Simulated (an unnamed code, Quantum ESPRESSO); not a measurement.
# Band offsets of the CuI/GaSb(110) superlattice, 5 + 5 layers, a = 6.027 Å, part 3 of 8

How do the band edges meet in the CuI/GaSb(110) superlattice, 5 + 5 layers, a = 6.027 Å?

Quantum ESPRESSO 7.5; plane-wave DFT, LDA, GBRV ultrasoft pseudopotentials; cross-check by the unnamed code with PAW datasets.

So far. Step 3 (Ground state of bulk CuI): The run needed 19 iterations to bring the estimated error under 1e-07 Ry.

### Step 4. Band structure of bulk CuI

A bands run reads the converged density and follows the path given under K_POINTS.

File a.bands.in:

```
&control
  prefix = 'a.bands'
  outdir = './out'
  pseudo_dir = './pseudo'
  calculation = 'bands'
/
&system
  ibrav = 0
  nat = 4
  ntyp = 2
  ecutwfc = 40
  ecutrho = 200
  occupations = 'smearing'
  smearing = 'fd'
  degauss = 0.002
  nbnd = 34
/
&electrons
  conv_thr = 1e-07
  mixing_beta = 0.5
  electron_maxstep = 120
/
ATOMIC_SPECIES
  Cu  63.5460  cu_lda_v1.2.uspp.F.UPF
  I   126.9045  i_lda_v1.uspp.F.UPF
CELL_PARAMETERS angstrom
  6.02700000000000 0.00000000000000 0.00000000000000
  0.00000000000000 4.26173257021132 0.00000000000000
  0.00000000000000 0.00000000000000 4.26173257021132
ATOMIC_POSITIONS crystal
  Cu  0.000000000000 0.000000000000 0.000000000000
  I   0.250000000000 0.500000000000 0.000000000000
  Cu  0.500000000000 0.500000000000 0.500000000000
  I   0.750000000000 0.000000000000 0.500000000000
K_POINTS crystal_b
6
  0.0000000000 0.0000000000 0.0000000000 20
  1.0000000000 0.0000000000 0.0000000000 1
  0.0000000000 0.0000000000 0.0000000000 20
  0.5000000000 0.0000000000 0.5000000000 1
  0.0000000000 0.0000000000 0.0000000000 20
  0.0000000000 0.5000000000 0.5000000000 1
```

Command:

```
$ cp -r out/a.save out/a.bands.save
$ cp out/a.xml out/a.bands.xml
$ OMP_NUM_THREADS=1 mpirun -n 4 pw.x -nk 4 -in a.bands.in > a.bands.out
```

Log:

```text
[banner, memory and clock lines left out]
Program PWSCF v.7.5 starts

          URL

     Atomic positions and unit cell read from directory:
     ./out/a.bands.save/

     Found identity + (  0.5000 -0.5000 -0.5000) symmetry
     This is a supercell, fractional translations are disabled
     Message from routine setup:
     using ibrav=0 with symmetry is DISCOURAGED, use correct ibrav instead

     G-vector sticks info

     bravais-lattice index     =            0
     lattice parameter (alat)  =      11.3894  a.u.
     unit-cell volume          =     738.7035 (a.u.)^3
     number of atoms/cell      =            4
     number of atomic types    =            2
     number of electrons       =        52.00
     number of Kohn-Sham states=           34
     kinetic-energy cutoff     =      40.0000  Ry
     charge density cutoff     =     200.0000  Ry
     Exchange-correlation= SLA  PZ   NOGX NOGC
                           (   1   1   0   0   0   0   0)

     celldm(1)=  11.389379  celldm(2)=   0.000000  celldm(3)=   0.000000
     celldm(4)=   0.000000  celldm(5)=   0.000000  celldm(6)=   0.000000

     crystal axes: (cart. coord. in units of alat)
               a(1) = (   1.000000   0.000000   0.000000 )
               a(2) = (   0.000000   0.707107   0.000000 )
               a(3) = (   0.000000   0.000000   0.707107 )

     reciprocal axes: (cart. coord. in units 2 pi/alat)
               b(1) = (  1.000000  0.000000  0.000000 )
               b(2) = (  0.000000  1.414214  0.000000 )
               b(3) = (  0.000000  0.000000  1.414214 )

     PseudoPot. # 1 for Cu read from file:
     ./pseudo/cu_lda_v1.2.uspp.F.UPF
     Pseudo is Ultrasoft + core correction, Zval = 19.0
     Generated by new atomic code, or converted to UPF format
     Using radial grid of  867 points,  6 beta functions with:
                l(1) =   0
                l(2) =   0
                l(3) =   1
                l(4) =   1
                l(5) =   2
                l(6) =   2
     Q(r) pseudized with  8 coefficients,  rinner =    1.150   1.150   1.150
                                                       1.150   1.150

     PseudoPot. # 2 for I  read from file:
     ./pseudo/i_lda_v1.uspp.F.UPF
     Pseudo is Ultrasoft + core correction, Zval =  7.0
     Generated by new atomic code, or converted to UPF format
     Using radial grid of  893 points,  6 beta functions with:
                l(1) =   0
                l(2) =   0
                l(3) =   1
                l(4) =   1
                l(5) =   2
                l(6) =   2
     Q(r) pseudized with  8 coefficients,  rinner =    1.500   1.500   1.500
                                                       1.500   1.500

     atomic species   valence    mass     pseudopotential
     Cu               19.00    63.54600     Cu( 1.00)
     I                 7.00   126.90450     I ( 1.00)

      8 Sym. Ops. (no inversion) found

   Cartesian axes

     site n.     atom                  positions (alat units)
         1        Cu     tau(   1) = (   0.0000000   0.0000000   0.0000000  )
         2        I      tau(   2) = (   0.2500000   0.3535534   0.0000000  )
         3        Cu     tau(   3) = (   0.5000000   0.3535534   0.3535534  )
         4        I      tau(   4) = (   0.7500000   0.0000000   0.3535534  )

     number of k points=    63  Fermi-Dirac smearing, width (Ry)=  0.0020
                       cart. coord. in units 2pi/alat
        k(    1) = (   0.0000000   0.0000000   0.0000000), wk =   0.0317460
        k(    2) = (   0.0500000   0.0000000   0.0000000), wk =   0.0317460
        k(    3) = (   0.1000000   0.0000000   0.0000000), wk =   0.0317460
        k(    4) = (   0.1500000   0.0000000   0.0000000), wk =   0.0317460
        k(    5) = (   0.2000000   0.0000000   0.0000000), wk =   0.0317460
        k(    6) = (   0.2500000   0.0000000   0.0000000), wk =   0.0317460
        k(    7) = (   0.3000000   0.0000000   0.0000000), wk =   0.0317460
        k(    8) = (   0.3500000   0.0000000   0.0000000), wk =   0.0317460
        k(    9) = (   0.4000000   0.0000000   0.0000000), wk =   0.0317460
        k(   10) = (   0.4500000   0.0000000   0.0000000), wk =   0.0317460
        k(   11) = (   0.5000000   0.0000000   0.0000000), wk =   0.0317460
        k(   12) = (   0.5500000   0.0000000   0.0000000), wk =   0.0317460
        k(   13) = (   0.6000000   0.0000000   0.0000000), wk =   0.0317460
        k(   14) = (   0.6500000   0.0000000   0.0000000), wk =   0.0317460
        k(   15) = (   0.7000000   0.0000000   0.0000000), wk =   0.0317460
        k(   16) = (   0.7500000   0.0000000   0.0000000), wk =   0.0317460
        k(   17) = (   0.8000000   0.0000000   0.0000000), wk =   0.0317460
        k(   18) = (   0.8500000   0.0000000   0.0000000), wk =   0.0317460
        k(   19) = (   0.9000000   0.0000000   0.0000000), wk =   0.0317460
        k(   20) = (   0.9500000   0.0000000   0.0000000), wk =   0.0317460
        k(   21) = (   1.0000000   0.0000000   0.0000000), wk =   0.0317460
        k(   22) = (   0.0000000   0.0000000   0.0000000), wk =   0.0317460
        k(   23) = (   0.0250000   0.0000000   0.0353553), wk =   0.0317460
        k(   24) = (   0.0500000   0.0000000   0.0707107), wk =   0.0317460
        k(   25) = (   0.0750000   0.0000000   0.1060660), wk =   0.0317460
        k(   26) = (   0.1000000   0.0000000   0.1414214), wk =   0.0317460
        k(   27) = (   0.1250000   0.0000000   0.1767767), wk =   0.0317460
        k(   28) = (   0.1500000   0.0000000   0.2121320), wk =   0.0317460
        k(   29) = (   0.1750000   0.0000000   0.2474874), wk =   0.0317460
        k(   30) = (   0.2000000   0.0000000   0.2828427), wk =   0.0317460
        k(   31) = (   0.2250000   0.0000000   0.3181981), wk =   0.0317460
        k(   32) = (   0.2500000   0.0000000   0.3535534), wk =   0.0317460
        k(   33) = (   0.2750000   0.0000000   0.3889087), wk =   0.0317460
        k(   34) = (   0.3000000   0.0000000   0.4242641), wk =   0.0317460
        k(   35) = (   0.3250000   0.0000000   0.4596194), wk =   0.0317460
        k(   36) = (   0.3500000   0.0000000   0.4949747), wk =   0.0317460
        k(   37) = (   0.3750000   0.0000000   0.5303301), wk =   0.0317460
        k(   38) = (   0.4000000   0.0000000   0.5656854), wk =   0.0317460
        k(   39) = (   0.4250000   0.0000000   0.6010408), wk =   0.0317460
        k(   40) = (   0.4500000   0.0000000   0.6363961), wk =   0.0317460
        k(   41) = (   0.4750000   0.0000000   0.6717514), wk =   0.0317460
        k(   42) = (   0.5000000   0.0000000   0.7071068), wk =   0.0317460
        k(   43) = (   0.0000000   0.0000000   0.0000000), wk =   0.0317460
[...]
13.6461  13.6461

          k = 0.0000 0.0000 0.0000 (  3179 PWs)   bands (ev):

  -104.3377-104.3373 -62.2138 -62.2138 -62.2138 -62.2134 -62.2134 -62.2134
    -7.7741  -7.0012   0.6932   2.5778   2.5778   2.6539   2.6539   2.6539
     4.3641   4.3991   4.3991   4.4564   4.4887   4.7782   4.7782   6.3823
     6.3823   6.3823   7.3528   8.9515   9.2000  11.2176  11.2176  11.2176
    14.3832  15.5071

          k = 0.0000 0.0354 0.0354 (  3155 PWs)   bands (ev):

  -104.3377-104.3373 -62.2138 -62.2138 -62.2138 -62.2134 -62.2134 -62.2134
    -7.7699  -7.0011   0.7005   2.5614   2.5755   2.6392   2.6533   2.6534
     4.3636   4.3977   4.3997   4.4506   4.4870   4.7746   4.7895   6.3282
     6.3674   6.3674   7.4283   8.9816   9.2273  11.1788  11.2427  11.2428
    14.4395  15.4161

          k = 0.0000 0.0707 0.0707 (  3151 PWs)   bands (ev):

  -104.3377-104.3373 -62.2138 -62.2138 -62.2138 -62.2134 -62.2134 -62.2134
    -7.7575  -7.0008   0.7221   2.5134   2.5687   2.5955   2.6517   2.6517
     4.3622   4.3935   4.4013   4.4343   4.4847   4.7642   4.8186   6.2015
     6.3237   6.3238   7.6178   9.0708   9.3083  11.0704  11.3169  11.3170
    14.5958  15.1881

          k = 0.0000 0.1061 0.1061 (  3161 PWs)   bands (ev):

  -104.3377-104.3373 -62.2138 -62.2138 -62.2138 -62.2134 -62.2134 -62.2134
    -7.7370  -7.0003   0.7578   2.4378   2.5249   2.5582   2.6490   2.6490
     4.3599   4.3866   4.4040   4.4129   4.4835   4.7488   4.8568   6.0512
     6.2545   6.2546   7.8686   9.2161   9.4402  10.9117  11.4371  11.4371
    14.7898  14.8798

          k = 0.0000 0.1414 0.1414 (  3145 PWs)   bands (ev):

  -104.3377-104.3373 -62.2138 -62.2138 -62.2138 -62.2134 -62.2134 -62.2134
    -7.7088  -6.9998   0.8066   2.3403   2.4303   2.5449   2.6453   2.6454
     4.3569   4.3773   4.3916   4.4077   4.4832   4.7304   4.8967   5.9011
     6.1642   6.1642   8.1505   9.4128   9.6182  10.7230  11.5987  11.5987
    14.5235  14.6569

          k = 0.0000 0.1768 0.1768 (  3143 PWs)   bands (ev):

  -104.3377-104.3373 -62.2138 -62.2138 -62.2138 -62.2134 -62.2134 -62.2134
    -7.6734  -6.9992   0.8674   2.2275   2.3153   2.5302   2.6409   2.6409
     4.3534   4.3659   4.3732   4.4122   4.4832   4.7114   4.9339   5.7600
     6.0577   6.0578   8.4455   9.6552   9.8357  10.5204  11.7968  11.7968
    14.1408  14.2897

          k = 0.0000 0.2121 0.2121 (  3147 PWs)   bands (ev):

  -104.3377-104.3373 -62.2138 -62.2138 -62.2138 -62.2134 -62.2134 -62.2134
    -7.6314  -6.9986   0.9380   2.1068   2.1843   2.5156   2.6358   2.6358
     4.3498   4.3528   4.3584   4.4176   4.4834   4.6937   4.9657   5.6299
     5.9401   5.9402   8.7394   9.9356  10.0835  10.3154  12.0262  12.0262
    13.7498  13.7805

          k = 0.0000 0.2475 0.2475 (  3149 PWs)   bands (ev):

  -104.3377-104.3373 -62.2138 -62.2138 -62.2138 -62.2134 -62.2134 -62.2134
    -7.5835  -6.9980   1.0148   1.9864   2.0418   2.5024   2.6301   2.6302
     4.3386   4.3464   4.3474   4.4235   4.4836   4.6787   4.9910   5.5101
     5.8161   5.8161   9.0174  10.1158  10.2433  10.3475  12.2824  12.2825
    13.2914  13.3703

          k = 0.0000 0.2828 0.2828 (  3157 PWs)   bands (ev):

  -104.3377-104.3373 -62.2138 -62.2138 -62.2138 -62.2134 -62.2134 -62.2134
    -7.5307  -6.9976   1.0907   1.8770   1.8922   2.4919   2.6242   2.6242
     4.3240   4.3399   4.3437   4.4300   4.4838   4.6675   5.0091   5.3989
     5.6895   5.6895   9.2623   9.9273  10.5588  10.6041  12.5615  12.5615
    12.8450  13.0293

          k = 0.0000 0.3182 0.3182 (  3171 PWs)   bands (ev):

  -104.3377-104.3373 -62.2138 -62.2138 -62.2138 -62.2134 -62.2134 -62.2134
    -7.4741  -6.9973   1.1519   1.7397   1.7946   2.4852   2.6180   2.6180
     4.3095   4.3355   4.3419   4.4369   4.4839   4.6606   5.0200   5.2942
     5.5638   5.5639   9.4542   9.7555  10.8092  10.8358  12.4892  12.7730
    12.8599  12.8599

          k = 0.0000 0.3536 0.3536 (  3191 PWs)   bands (ev):

  -104.3377-104.3373 -62.2138 -62.2138 -62.2138 -62.2134 -62.2134 -62.2134
    -7.4147  -6.9972   1.1768   1.5879   1.7625   2.4829   2.6119   2.6120
     4.2960   4.3340   4.3413   4.4439   4.4839   4.6583   5.0237   5.1944
     5.4419   5.4419   9.5431   9.6380  10.8923  10.9611  12.3375  12.6727
    13.1748  13.1748

          k = 0.0000 0.3889 0.3889 (  3172 PWs)   bands (ev):

  -104.3377-104.3373 -62.2138 -62.2138 -62.2138 -62.2134 -62.2134 -62.2134
    -7.3541  -6.9973   1.1519   1.4402   1.7946   2.4852   2.6060   2.6061
     4.2843   4.3355   4.3419   4.4509   4.4839   4.6606   5.0200   5.0982
     5.3260   5.3260   9.4357   9.6653  10.8092  10.8358  12.4892  12.7730
    13.3633  13.5037

          k = 0.0000 0.4243 0.4243 (  3166 PWs)   bands (ev):

  -104.3377-104.3373 -62.2138 -62.2138 -62.2138 -62.2134 -62.2134 -62.2134
    -7.2936  -6.9976   1.0907   1.2995   1.8769   2.4919   2.6005   2.6005
     4.2753   4.3399   4.3437   4.4577   4.4838   4.6675   5.0049   5.0091
     5.2180   5.2180   9.3160   9.6622  10.5589  10.6041  12.8450  13.0293
    13.5432  13.8444

          k = 0.0000 0.4596 0.4596 (  3166 PWs)   bands (ev):

  -104.3377-104.3373 -62.2139 -62.2138 -62.2138 -62.2134 -62.2134 -62.2134
    -7.2349  -6.9980   1.0149   1.1686   1.9864   2.5024   2.5953   2.5954
     4.2699   4.3465   4.3474   4.4642   4.4836   4.6787   4.9145   4.9910
     5.1195   5.1196   9.2130   9.6172  10.2433  10.3475  13.2914  13.3703
    13.7956  14.1942

          k = 0.0000 0.4950 0.4950 (  3168 PWs)   bands (ev):

  -104.3377-104.3373 -62.2139 -62.2138 -62.2138 -62.2134 -62.2134 -62.2134
    -7.1795  -6.9986   0.9381   1.0499   2.1068   2.5156   2.5908   2.5908
     4.2689   4.3498   4.3584   4.4702   4.4834   4.6936   4.8272   4.9657
     5.0319   5.0319   9.1285   9.5466   9.9356  10.0835  13.7498  13.7805
    14.0954  14.5501

          k = 0.0000 0.5303 0.5303 (  3176 PWs)   bands (ev):

  -104.3377-104.3373 -62.2139 -62.2139 -62.2138 -62.2134 -62.2134 -62.2134
    -7.1292  -6.9992   0.8674   0.9453   2.2275   2.5302   2.5868   2.5869
     4.2731   4.3534   4.3732   4.4756   4.4832   4.7114   4.7440   4.9339
     4.9560   4.9560   9.0624   9.4651   9.6552   9.8357  14.1408  14.2897
    14.4181  14.9078

          k = 0.0000 0.5657 0.5657 (  3182 PWs)   bands (ev):

  -104.3377-104.3373 -62.2139 -62.2139 -62.2138 -62.2134 -62.2134 -62.2134
    -7.0853  -6.9998   0.8066   0.8570   2.3402   2.5449   2.5836   2.5836
     4.2833   4.3569   4.3916   4.4802   4.4832   4.6659   4.7304   4.8929
     4.8929   4.8967   9.0139   9.3837   9.4128   9.6182  14.5236  14.7404
    14.8017  15.2601

          k = 0.0000 0.6010 0.6010 (  3190 PWs)   bands (ev):

  -104.3377-104.3373 -62.2139 -62.2139 -62.2138 -62.2135 -62.2134 -62.2134
    -7.0495  -7.0003   0.7578   0.7864   2.4378   2.5582   2.5810   2.5811
     4.2999   4.3599   4.4129   4.4835   4.4838   4.5943   4.7487   4.8431
     4.8431   4.8568   8.9814   9.2161   9.3106   9.4402  14.8798  15.0381
    15.2948  15.5947

          k = 0.0000 0.6364 0.6364 (  3180 PWs)   bands (ev):

  -104.3377-104.3373 -62.2139 -62.2139 -62.2138 -62.2134 -62.2134 -62.2134
    -7.0230  -7.0008   0.7222   0.7350   2.5134   2.5687   2.5792   2.5793
     4.3226   4.3622   4.4343   4.4847   4.4865   4.5311   4.7642   4.8071
     4.8072   4.8186   8.9625   9.0708   9.2520   9.3083  15.1881  15.2839
    15.7342  15.8888

          k = 0.0000 0.6718 0.6718 (  3176 PWs)   bands (ev):

  -104.3377-104.3373 -62.2139 -62.2139 -62.2138 -62.2134 -62.2134 -62.2134
    -7.0067  -7.0011   0.7005   0.7038   2.5613   2.5755   2.5781   2.5782
     4.3487   4.3636   4.4506   4.4801   4.4870   4.4882   4.7745   4.7855
     4.7855   4.7895   8.9538   8.9816   9.2136   9.2273  15.4162  15.4487
    16.0590  16.1027

          k = 0.0000 0.7071 0.7071 (  3176 PWs)   bands (ev):

  -104.3377-104.3373 -62.2139 -62.2139 -62.2138 -62.2134 -62.2134 -62.2134
    -7.0012  -7.0012   0.6933   0.6933   2.5778   2.5778   2.5778   2.5779
     4.3641   4.3641   4.4563   4.4564   4.4886   4.4888   4.7780   4.7782
     4.7782   4.7783   8.9515   8.9515   9.2000   9.2000  15.5071  15.5071
    16.1835  16.1836

     XML data file, pseudopotentials, collected wavefunctions

```

Numbers from this step:

| Item | Value |
| --- | --- |
| valence top, on the run's zero | 6.382 eV |
| conduction bottom, on the run's zero | 7.353 eV |
| gap by band count | 0.9705 eV |

Band numbers count within the set of bands kept for display; the cell holds two formula units, so the X point along 001 folds onto the zone centre. The electronic bands at the labelled points (eV, zero at the Fermi level, which the smearing puts inside the gap; v1 is the highest filled band, c1 the lowest empty one):

| point | v4 | v3 | v2 | v1 | c1 | c2 | c3 | c4 |
| --- | --- | --- | --- | --- | --- | --- | --- | --- |
| L | -1.26 | -1.26 | -1.26 | -1.26 | 1.53 | 1.53 | 4.88 | 4.88 |
| halfway | -1.88 | -1.72 | -0.90 | -0.90 | 1.65 | 2.58 | 4.09 | 4.90 |
| Γ | -2.11 | -0.51 | -0.51 | -0.51 | 0.46 | 2.06 | 2.31 | 4.33 |
| halfway | -1.86 | -1.69 | -1.45 | -1.45 | 2.66 | 2.75 | 4.00 | 4.07 |
| X | -2.11 | -2.11 | -2.11 | -2.11 | 2.06 | 2.06 | 2.31 | 2.31 |

### Step 5. Electrostatic potential of bulk CuI

plot_num = 11 writes the bare and Hartree potential, whose mean serves as the common reference.

File a.pot.in:

```
&inputpp
  prefix = 'a'
  outdir = './out'
  filplot = 'a.pot.dat'
  plot_num = 11
/
```

Command:

```
$ OMP_NUM_THREADS=1 mpirun -n 4 pp.x -in a.pot.in > a.pot.out
```

Log:

```text
[banner, memory and clock lines left out]
Program POST-PROC v.7.5 starts

          URL

     ./out/a.save/

     IMPORTANT: XC functional enforced from input :
     Exchange-correlation= PZ
                           (   1   1   0   0   0   0   0)
     Any further DFT definition will be discarded
     Please, verify this is what you really want

     Check: negative core charge=   -0.000003

     Calling punch_plot, plot_num =  11
     Writing data to file  a.pot.dat
     Message from routine chdens:
     namelist plot not found or invalid, exiting
```

Electrostatic potential energy of an electron; zero at the Fermi level, which the smearing puts inside the gap. Potential energy, planar mean against z:

| z (Å) | potential energy, planar mean (eV) |
| --- | --- |
| 0.00 | -12.0 |
| 0.11 | -11.5 |
| 0.32 | -8.69 |
| 0.43 | -6.67 |
| 0.53 | -4.62 |
| 0.75 | -1.28 |
| 0.85 | -0.206 |
| 0.96 | 0.460 |
| 1.17 | 0.460 |
| 1.28 | -0.206 |
| 1.39 | -1.28 |
| 1.60 | -4.62 |
| 1.70 | -6.67 |
| 1.81 | -8.69 |
| 2.02 | -11.5 |
| 2.13 | -12.0 |
| 2.34 | -10.4 |
| 2.45 | -8.69 |
| 2.56 | -6.67 |
| 2.77 | -2.77 |
| 2.88 | -1.28 |
| 2.98 | -0.206 |
| 3.20 | 0.686 |
| 3.30 | 0.460 |
| 3.41 | -0.206 |
| 3.62 | -2.77 |
| 3.73 | -4.62 |
| 3.84 | -6.67 |
| 4.05 | -10.4 |
| 4.16 | -11.5 |

### Step 6. Planar and running averages of bulk CuI

A running mean over one period damps the atomic wiggles and leaves the mean of this pseudopotential's potential.

File a.avg.in:

```
1
a.pot.dat
1.0
40
3
8.0535073741
```

Command:

```
$ OMP_NUM_THREADS=1 average.x < a.avg.in > a.avg.out
```

Log:

```text
[banner, memory and clock lines left out]
Program AVERAGE v.7.5 starts

          URL

     Reading header from file  a.pot.dat
     Reading data from file  a.pot.dat
     Output written to file avg.dat

[...]
```

Read from the output:

```
average.x's running mean over the crystal, on the run's own zero                  : 1.753 eV
mean potential by an exact Fourier window over the crystal, on the run's own zero : 1.753 eV
```

Electrostatic potential energy of an electron; zero at the Fermi level, which the smearing puts inside the gap; window 4.2617 Å. The potential energy, running mean stays at -5.13 eV for z from 0 to 4.16 Å.

(Part 3 of 8 ends here.)

[Logs are printed without paths, hosts, clocks, repeated set-up lines and the standing remarks that a program may print on its own settings, such as how far it seeks lower states.]

[Hosts, paths, dates, database ids (printed as entryN), source tags and the programs' standing remarks are cut or masked in the printed files.]

[Maps of the electrostatic potential energy from the unnamed code leave out the sawtooth potential of an applied field or a dipole correction, so their vacuum need not be flat; planar profiles and work functions include it.]
